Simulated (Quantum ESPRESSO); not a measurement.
# Simulated XPS, UPS and emission spectra of MnO2, part 12 of 28

What would valence photoemission of MnO2 look like, and what sets its shape?

Quantum ESPRESSO 7.5; DFT, PBE, plane waves, ultrasoft GBRV pseudopotentials, scalar-relativistic (the session's first sound run).

So far, absolute magnetization (μB): step 2 (the base run: self-consistent run) 6.19; step 6 (PBE+U ultrasoft GBRV) 6.87; step 10 (PBE+U ultrasoft GBRV, other starting moments) 6.43; step 12 (PBEsol ultrasoft GBRV, potentials gbrv-PBEsol-1.5) 6.19.

## 13. With PBEsol: levels for the DOS

Level of this step: DFT, PBEsol, plane waves, ultrasoft GBRV pseudopotentials, scalar-relativistic (Quantum ESPRESSO).

The levels for the density of states are solved on the fixed potential, without another SCF cycle.

nscf.in

```
&control
  calculation = 'nscf'
  prefix = 'pes'
  outdir = './tmp'
  pseudo_dir = './pp'
  verbosity = 'high'
/
&system
  ibrav = 0
  nat = 6
  ntyp = 2
  ecutwfc = 40.0
  ecutrho = 200.0
  occupations = 'smearing'
  nbnd = 45
  smearing = 'fd'
  degauss = 0.00147
  nspin = 2
  starting_magnetization(1) = 0.267
/
&electrons
  conv_thr = 3.6e-08
  mixing_beta = 0.3
  electron_maxstep = 120
  diago_full_acc = .true.
/
ATOMIC_SPECIES
Mn 54.9380 mn_pbesol_v1.5.uspp.F.UPF
O 15.9990 o_pbesol_v1.2.uspp.F.UPF
CELL_PARAMETERS angstrom
 4.398300000 0.000000000 0.000000000
 0.000000000 4.398300000 0.000000000
 0.000000000 0.000000000 2.873000000
ATOMIC_POSITIONS crystal
Mn 0.500000000 0.500000000 0.500000000
Mn 0.000000000 0.000000000 0.000000000
O 0.805150000 0.194850000 0.500000000
O 0.694850000 0.694850000 0.000000000
O 0.194850000 0.805150000 0.500000000
O 0.305150000 0.305150000 0.000000000
K_POINTS automatic
8 8 14 0 0 0
```

Command:

```sh
$ OMP_NUM_THREADS=1 mpirun -n 4 pw.x -nk 4 -in nscf.in > nscf.out
```

The program printed:

```text
[banner, memory and clock lines left out]
Program PWSCF v.7.5 starts

          URL

     Atomic positions and unit cell read from directory:
     ./tmp/pes.save/

     Message from routine setup:
     using ibrav=0 with symmetry is DISCOURAGED, use correct ibrav instead

     G-vector sticks info

     bravais-lattice index     =            0
     lattice parameter (alat)  =       8.3116  a.u.
     unit-cell volume          =     375.0610 (a.u.)^3
     number of atoms/cell      =            6
     number of atomic types    =            2
     number of electrons       =        54.00
     number of Kohn-Sham states=           45
     kinetic-energy cutoff     =      40.0000  Ry
     charge density cutoff     =     200.0000  Ry
     Exchange-correlation= SLA  PW   PSX  PSC
                           (   1   4  10   8   0   0   0)

     celldm(1)=   8.311582  celldm(2)=   0.000000  celldm(3)=   0.000000
     celldm(4)=   0.000000  celldm(5)=   0.000000  celldm(6)=   0.000000

     crystal axes: (cart. coord. in units of alat)
               a(1) = (   1.000000   0.000000   0.000000 )
               a(2) = (   0.000000   1.000000   0.000000 )
               a(3) = (   0.000000   0.000000   0.653207 )

     reciprocal axes: (cart. coord. in units 2 pi/alat)
               b(1) = (  1.000000  0.000000  0.000000 )
               b(2) = (  0.000000  1.000000  0.000000 )
               b(3) = (  0.000000  0.000000  1.530908 )

     PseudoPot. # 1 for Mn read from file:
     ./pp/mn_pbesol_v1.5.uspp.F.UPF
     Pseudo is Ultrasoft + core correction, Zval = 15.0
     Generated by new atomic code, or converted to UPF format
     Using radial grid of  859 points,  6 beta functions with:
                l(1) =   0
                l(2) =   0
                l(3) =   1
                l(4) =   1
                l(5) =   2
                l(6) =   2
     Q(r) pseudized with  8 coefficients,  rinner =    0.950   0.950   0.950
                                                       0.950   0.950

     PseudoPot. # 2 for O  read from file:
     ./pp/o_pbesol_v1.2.uspp.F.UPF
     Pseudo is Ultrasoft + core correction, Zval =  6.0
     Generated by new atomic code, or converted to UPF format
     Using radial grid of  737 points,  5 beta functions with:
                l(1) =   0
                l(2) =   0
                l(3) =   1
                l(4) =   1
                l(5) =   2
     Q(r) pseudized with  8 coefficients,  rinner =    0.900   0.900   0.900
                                                       0.900   0.900

     atomic species   valence    mass     pseudopotential
     Mn               15.00    54.93800     Mn( 1.00)
     O                 6.00    15.99900     O ( 1.00)

     Starting magnetic structure
     atomic species   magnetization
     Mn              0.267
     O               0.000

     16 Sym. Ops., with inversion, found ( 8 have fractional translation)

                                    s                        frac. trans.

      isym =  1     identity

 cryst.   s( 1) = (     1          0          0      )
                  (     0          1          0      )
                  (     0          0          1      )

 cart.    s( 1) = (  1.0000000  0.0000000  0.0000000 )
                  (  0.0000000  1.0000000  0.0000000 )
                  (  0.0000000  0.0000000  1.0000000 )

      isym =  2     180 deg rotation - cart. axis [0,0,1]

 cryst.   s( 2) = (    -1          0          0      )
                  (     0         -1          0      )
                  (     0          0          1      )

 cart.    s( 2) = ( -1.0000000  0.0000000  0.0000000 )
                  (  0.0000000 -1.0000000  0.0000000 )
                  (  0.0000000  0.0000000  1.0000000 )

      isym =  3     180 deg rotation - cart. axis [0,1,0]

 cryst.   s( 3) = (    -1          0          0      )    f =(  0.5000000 )
                  (     0          1          0      )       (  0.5000000 )
                  (     0          0         -1      )       (  0.5000000 )

 cart.    s( 3) = ( -1.0000000  0.0000000  0.0000000 )    f =(  0.5000000 )
                  (  0.0000000  1.0000000  0.0000000 )       (  0.5000000 )
                  (  0.0000000  0.0000000 -1.0000000 )       (  0.3266035 )

      isym =  4     180 deg rotation - cart. axis [1,0,0]

 cryst.   s( 4) = (     1          0          0      )    f =(  0.5000000 )
                  (     0         -1          0      )       (  0.5000000 )
                  (     0          0         -1      )       (  0.5000000 )

 cart.    s( 4) = (  1.0000000  0.0000000  0.0000000 )    f =(  0.5000000 )
                  (  0.0000000 -1.0000000  0.0000000 )       (  0.5000000 )
                  (  0.0000000  0.0000000 -1.0000000 )       (  0.3266035 )

      isym =  5     180 deg rotation - cart. axis [1,1,0]

 cryst.   s( 5) = (     0          1          0      )
                  (     1          0          0      )
                  (     0          0         -1      )

 cart.    s( 5) = (  0.0000000  1.0000000  0.0000000 )
                  (  1.0000000  0.0000000  0.0000000 )
                  (  0.0000000  0.0000000 -1.0000000 )

      isym =  6     180 deg rotation - cart. axis [1,-1,0]

 cryst.   s( 6) = (     0         -1          0      )
                  (    -1          0          0      )
                  (     0          0         -1      )

 cart.    s( 6) = (  0.0000000 -1.0000000  0.0000000 )
                  ( -1.0000000  0.0000000  0.0000000 )
                  (  0.0000000  0.0000000 -1.0000000 )

      isym =  7      90 deg rotation - cart. axis [0,0,-1]

 cryst.   s( 7) = (     0         -1          0      )    f =(  0.5000000 )
                  (     1          0          0      )       (  0.5000000 )
                  (     0          0          1      )       (  0.5000000 )

 cart.    s( 7) = (  0.0000000  1.0000000  0.0000000 )    f =(  0.5000000 )
                  ( -1.0000000  0.0000000  0.0000000 )       (  0.5000000 )
                  (  0.0000000  0.0000000  1.0000000 )       (  0.3266035 )

      isym =  8      90 deg rotation - cart. axis [0,0,1]

 cryst.   s( 8) = (     0          1          0      )    f =(  0.5000000 )
                  (    -1          0          0      )       (  0.5000000 )
                  (     0          0          1      )       (  0.5000000 )

 cart.    s( 8) = (  0.0000000 -1.0000000  0.0000000 )    f =(  0.5000000 )
                  (  1.0000000  0.0000000  0.0000000 )       (  0.5000000 )
                  (  0.0000000  0.0000000  1.0000000 )       (  0.3266035 )

      isym =  9     inversion

 cryst.   s( 9) = (    -1          0          0      )
[...]
4.7207   6.5531   6.5531   7.1057   7.9459   8.1270   8.2429   8.2429
     8.4000   8.9744   9.4666   9.4666  10.0568  10.4950  10.6916  13.4262
    13.4262  14.1643  18.2010  21.4809  21.4809  23.9932  25.2381  25.6590
    28.1304  29.1448  29.1448  29.2663  30.3416

     occupation numbers
     1.0000   1.0000   1.0000   1.0000   1.0000   1.0000   1.0000   1.0000
     1.0000   1.0000   1.0000   1.0000   1.0000   1.0000   1.0000   1.0000
     1.0000   1.0000   1.0000   1.0000   1.0000   1.0000   1.0000   1.0000
     1.0000   1.0000   1.0000   1.0000   1.0000   1.0000   0.9971   0.0000
     0.0000   0.0000   0.0000   0.0000   0.0000   0.0000   0.0000   0.0000
     0.0000   0.0000   0.0000   0.0000   0.0000

          k = 0.0000 0.0000 0.1094 (  1591 PWs)   bands (ev):

   -71.0110 -71.0083 -39.8897 -39.8810 -39.8202 -39.8202 -39.7334 -39.7334
    -9.2418  -7.3819  -6.9787  -6.9787   2.6211   3.2660   3.9620   4.6749
     4.6749   6.6511   6.6511   6.8538   7.7613   8.0980   8.0980   8.1387
     8.4525   9.0088   9.5905   9.5905   9.9862  10.6121  10.6672  13.3092
    13.3092  14.0852  18.3767  21.7002  21.7002  24.0847  25.2352  25.7113
    28.0330  29.0678  29.1014  29.1014  29.8916

     occupation numbers
     1.0000   1.0000   1.0000   1.0000   1.0000   1.0000   1.0000   1.0000
[...]
0.0000   0.0000   0.0000   0.0000   0.0000

          k = 0.0000 0.0000 0.2187 (  1615 PWs)   bands (ev):

[...]
27.7766  28.5993  28.9504  28.9504  28.9762

     occupation numbers
[...]
0.0000   0.0000   0.0000   0.0000   0.0000

          k = 0.0000 0.0000 0.3281 (  1611 PWs)   bands (ev):

[...]
27.4505  28.0417  28.1118  28.6572  28.6572

     occupation numbers
[...]
0.0000   0.0000   0.0000   0.0000   0.0000

          k = 0.0000 0.0000 0.4374 (  1611 PWs)   bands (ev):

[...]
27.1454  27.2351  27.8346  28.2376  28.2376

     occupation numbers
[...]
0.0000   0.0000   0.0000   0.0000   0.0000

          k = 0.0000 0.0000 0.5468 (  1611 PWs)   bands (ev):

[...]
26.5882  26.8873  27.7838  27.7838  27.9178

     occupation numbers
[...]
0.0000   0.0000   0.0000   0.0000   0.0000

          k = 0.0000 0.0000 0.6561 (  1611 PWs)   bands (ev):

[...]
26.3711  26.6590  27.4151  27.4151  28.3319

     occupation numbers
[...]
0.0000   0.0000   0.0000   0.0000   0.0000

          k = 0.0000 0.0000-0.7655 (  1602 PWs)   bands (ev):

[...]
26.4766  26.4766  27.2628  27.2628  28.9850

     occupation numbers
[...]
0.0000   0.0000   0.0000   0.0000   0.0000

          k = 0.0000 0.1250 0.0000 (  1603 PWs)   bands (ev):

[...]
occupation numbers
[...]
k = 0.0000 0.1250 0.1094 (  1604 PWs)   bands (ev):

[...]
occupation numbers
[...]
k = 0.0000 0.1250 0.2187 (  1596 PWs)   bands (ev):

[...]
occupation numbers
[...]
k = 0.0000 0.1250 0.3281 (  1610 PWs)   bands (ev):

[...]
occupation numbers
[...]
k = 0.0000 0.1250 0.4374 (  1611 PWs)   bands (ev):

[...]
occupation numbers
[...]
k = 0.0000 0.1250 0.5468 (  1608 PWs)   bands (ev):

[...]
occupation numbers
[...]
k = 0.0000 0.1250 0.6561 (  1605 PWs)   bands (ev):

[...]
occupation numbers
[...]
k = 0.0000 0.1250-0.7655 (  1596 PWs)   bands (ev):

[...]
occupation numbers
[...]
k = 0.0000 0.2500 0.0000 (  1595 PWs)   bands (ev):

[...]
k = 0.0000 0.2500 0.1094 (  1604 PWs)   bands (ev):

[...]
k = 0.0000 0.2500-0.7655 (  1612 PWs)   bands (ev):

[...]
k = 0.0000 0.3750-0.7655 (  1588 PWs)   bands (ev):

[...]
k = 0.0000-0.5000 0.0000 (  1628 PWs)   bands (ev):

[...]
k = 0.0000-0.5000 0.1094 (  1614 PWs)   bands (ev):

[...]
k = 0.0000-0.5000 0.2187 (  1612 PWs)   bands (ev):

[...]
k = 0.0000-0.5000 0.3281 (  1624 PWs)   bands (ev):

[...]
k = 0.0000-0.5000 0.4374 (  1598 PWs)   bands (ev):

[...]
k = 0.0000-0.5000 0.5468 (  1594 PWs)   bands (ev):

[...]
k = 0.0000-0.5000 0.6561 (  1572 PWs)   bands (ev):

[...]
k = 0.0000-0.5000-0.7655 (  1592 PWs)   bands (ev):

[...]
k = 0.1250 0.1250-0.7655 (  1600 PWs)   bands (ev):

[...]
k = 0.1250 0.2500-0.7655 (  1592 PWs)   bands (ev):

[...]
k = 0.1250 0.3750-0.7655 (  1592 PWs)   bands (ev):

[...]
k = 0.1250-0.5000 0.0000 (  1612 PWs)   bands (ev):

[...]
0.0000   0.0000   0.0000
[... cut ...]
   1.0000   1.0000
[...]
k = 0.0000 0.1250-0.7655 (  1596 PWs)   bands (ev):

[...]
k = 0.0000 0.2500 0.6561 (  1611 PWs)   bands (ev):

[...]
k = 0.0000 0.2500-0.7655 (  1612 PWs)   bands (ev):

[...]
k = 0.0000 0.3750 0.0000 (  1614 PWs)   bands (ev):

[...]
k = 0.0000 0.3750 0.1094 (  1616 PWs)   bands (ev):

[...]
k = 0.0000 0.3750 0.2187 (  1603 PWs)   bands (ev):

[...]
k = 0.0000 0.3750 0.3281 (  1611 PWs)   bands (ev):

[...]
occupation numbers
[...]
k = 0.0000 0.3750 0.4374 (  1603 PWs)   bands (ev):

[...]
occupation numbers
[...]
k = 0.0000 0.3750 0.5468 (  1601 PWs)   bands (ev):

[...]
occupation numbers
[...]
k = 0.0000 0.3750 0.6561 (  1588 PWs)   bands (ev):

[...]
occupation numbers
[...]
k = 0.0000 0.3750-0.7655 (  1588 PWs)   bands (ev):

[...]
27.5419  27.5419  27.5913  27.5913  28.6622

     occupation numbers
[...]
0.0000   0.0000   0.0000   0.0000   0.0000

          k = 0.0000-0.5000 0.0000 (  1628 PWs)   bands (ev):

[...]
28.4909  28.4909  30.4084  30.4084  32.4736

     occupation numbers
[...]
0.0000   0.0000   0.0000   0.0000   0.0000

          k = 0.0000-0.5000 0.1094 (  1614 PWs)   bands (ev):

[...]
28.4202  28.4202  29.9054  29.9054  32.0936

     occupation numbers
[...]
0.0000   0.0000   0.0000   0.0000   0.0000

          k = 0.0000-0.5000 0.2187 (  1612 PWs)   bands (ev):

[...]
6.4738   6.4738   6.5563   6.5563   7.4849   7.4849   9.4699   9.4699
    11.6486  11.6486  12.0556  12.0556  12.5583  12.5583  13.9236  13.9236
    14.8011  14.8011  21.4811  21.4811  24.1957  24.1957  26.5781  26.5781
    28.1045  28.1045  29.1745  29.1745  31.2333

     occupation numbers
     1.0000   1.0000   1.0000   1.0000   1.0000   1.0000   1.0000   1.0000
     1.0000   1.0000   1.0000   1.0000   1.0000   1.0000   1.0000   1.0000
     1.0000   1.0000   1.0000   1.0000   1.0000   1.0000   1.0000   1.0000
     0.0000   0.0000   0.0000   0.0000   0.0000   0.0000   0.0000   0.0000
     0.0000   0.0000   0.0000   0.0000   0.0000   0.0000   0.0000   0.0000
     0.0000   0.0000   0.0000   0.0000   0.0000

          k = 0.0000-0.5000 0.3281 (  1624 PWs)   bands (
```

The job ended after 39 s (4 MPI ranks of Arm Neoverse V2, shared host).

(Part 12 of 28 ends here.)

[Logs are printed without paths, hosts, clocks, repeated set-up lines and the standing remarks that a program may print on its own settings, such as how far it seeks lower states.]

[Hosts, paths, dates, database ids (printed as entryN), source tags and the programs' standing remarks are cut or masked in the printed files.]

[Maps of the electrostatic potential energy from the unnamed code leave out the sawtooth potential of an applied field or a dipole correction, so their vacuum need not be flat; work functions include it.]

[Peak lists hold at most the 14 tallest peaks of each spectrum; further lines can be left out.]
